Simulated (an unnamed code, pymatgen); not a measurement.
# What does BeCo3B look like in a diffractometer?

Space group Pm-3m (no. 221), a = 3.7123 Å.

```
site  atom    x    y    z
  3c    Co  1/2  1/2    0
  1b     B  1/2  1/2  1/2
  1a    Be    0    0    0
```

The structure is made up (other elements in a known structure type) and was relaxed with DFT (PBE) in that symmetry; it need not be stable.

Predict the lines for Cu Kα1 X-rays, λ = 1.54056 Å, 0° to 90° (lines of intensity 1 or more), with isotropic B of 0.72 Å² (Co), 1.41 Å² (B) and 1.19 Å² (Be).

```csv
2θ (°),d (Å),I,hkl
23.951,3.7123,45.1,100
34.128,2.6250,19.2,110
42.125,2.1433,100.0,111
49.037,1.8561,52.6,200
55.287,1.6602,13.9,210
61.095,1.5155,6.2,211
71.872,1.3125,27.2,220
76.995,1.2374,5.3,"221, 300"
82.014,1.1739,2.2,310
86.972,1.1193,25.8,311
```

The strongest lines are 111 at 42.12°, 200 at 49.04° and 100 at 23.95°. These are simulated lines (pymatgen; kinematic powder X-ray diffraction, neutral independent atoms without anomalous dispersion, Lorentz-polarisation factor of an unpolarised beam without monochromator).

Intensity goes as |F|² × multiplicity × Lorentz-polarisation factor, with F = Σ f exp(−B s²) × Σ exp 2πi(hx + ky + lz) over the elements, s = sin θ/λ (f in electrons):

| hkl | s (Å⁻¹) | Co: f·T × phase sum | B: f·T × phase sum | Be: f·T × phase sum | abs F | m | LP | I |
| --- | --- | --- | --- | --- | --- | --- | --- | --- |
| 111 | 0.233 | 19.16 × (3.00) | 2.21 × (-1.00) | 1.77 × (1.00) | 57.0 | 8 | 12.9 | 100.0 |
| 220 | 0.381 | 13.74 × (3.00) | 1.40 × (1.00) | 1.32 × (1.00) | 43.9 | 12 | 3.9 | 27.2 |
| 211 | 0.330 | 15.47 × (-1.00) | 1.59 × (1.00) | 1.43 × (1.00) | 12.5 | 24 | 5.5 | 6.2 |

For 111, |F| is 93 % of what all atoms in phase would give; for 211 it is 25 %.

Q: Which lines appear with neutrons of λ = 2.41 Å (absorption by B left out) between 0° and 150°, and how strong are they (lines of intensity 0.5 or more; no thermal factor)?

| 2θ (°) | d (Å) | I | hkl |
| --- | --- | --- | --- |
| 54.652 | 2.6250 | 47.4 | 110 |
| 68.419 | 2.1433 | 20.0 | 111 |
| 80.962 | 1.8561 | 52.1 | 200 |
| 105.329 | 1.5155 | 46.3 | 211 |
| 133.299 | 1.3125 | 100.0 | 220 |

The strongest lines are 220 at 133.30°, 200 at 80.96° and 110 at 54.65°. Calculated with pymatgen: kinematic powder neutron diffraction, constant wavelength, bound coherent scattering lengths of natural elements, Lorentz factor 1/(sin² θ cos θ), nuclear scattering alone.

Intensity goes as |F|² × multiplicity × Lorentz factor, with F = Σ b exp(−B s²) × Σ exp 2πi(hx + ky + lz) over the elements, s = sin θ/λ (b in fm):

| hkl | s (Å⁻¹) | Co: b·T × phase sum | B: b·T × phase sum | Be: b·T × phase sum | abs F | m | L | I |
| --- | --- | --- | --- | --- | --- | --- | --- | --- |
| 220 | 0.381 | 2.49 × (3.00) | 5.30 × (1.00) | 7.79 × (1.00) | 20.6 | 12 | 3.0 | 100.0 |
| 200 | 0.269 | 2.49 × (3.00) | 5.30 × (1.00) | 7.79 × (1.00) | 20.6 | 6 | 3.1 | 52.1 |
| 110 | 0.190 | 2.49 × (-1.00) | 5.30 × (1.00) | 7.79 × (1.00) | 10.6 | 12 | 5.3 | 47.4 |

For 220, |F| is 100 % of what all atoms in phase would give; for 110 it is 52 %.

Scattering powers: Co Z = 27, b = 2.49 fm, B Z = 5, b = 5.3 fm and Be Z = 4, b = 7.79 fm.

Natural B absorbs thermal neutrons strongly, which the calculation leaves out; a real measurement needs a thin or isotope-enriched sample.

Measured cost of the runs behind these results (BeCo3B), all on 4 threads of Arm Neoverse V2, shared host:

| program | run | level | atoms | k-mesh | cutoff | wall time |
| --- | --- | --- | --- | --- | --- | --- |
| pymatgen | X-ray powder pattern | – | – | – | – | 1.1 s |
| pymatgen | neutron powder pattern | – | – | – | – | 1 s |
| unnamed code | cell relaxation | PBE, spin-polarised | 5 | 8×8×8 | 420 eV | 19 s |

[Logs are printed without paths, hosts, clocks, repeated set-up lines and the standing remarks that a program may print on its own settings, such as how far it seeks lower states.]

[A formula made up here can match a known compound.]
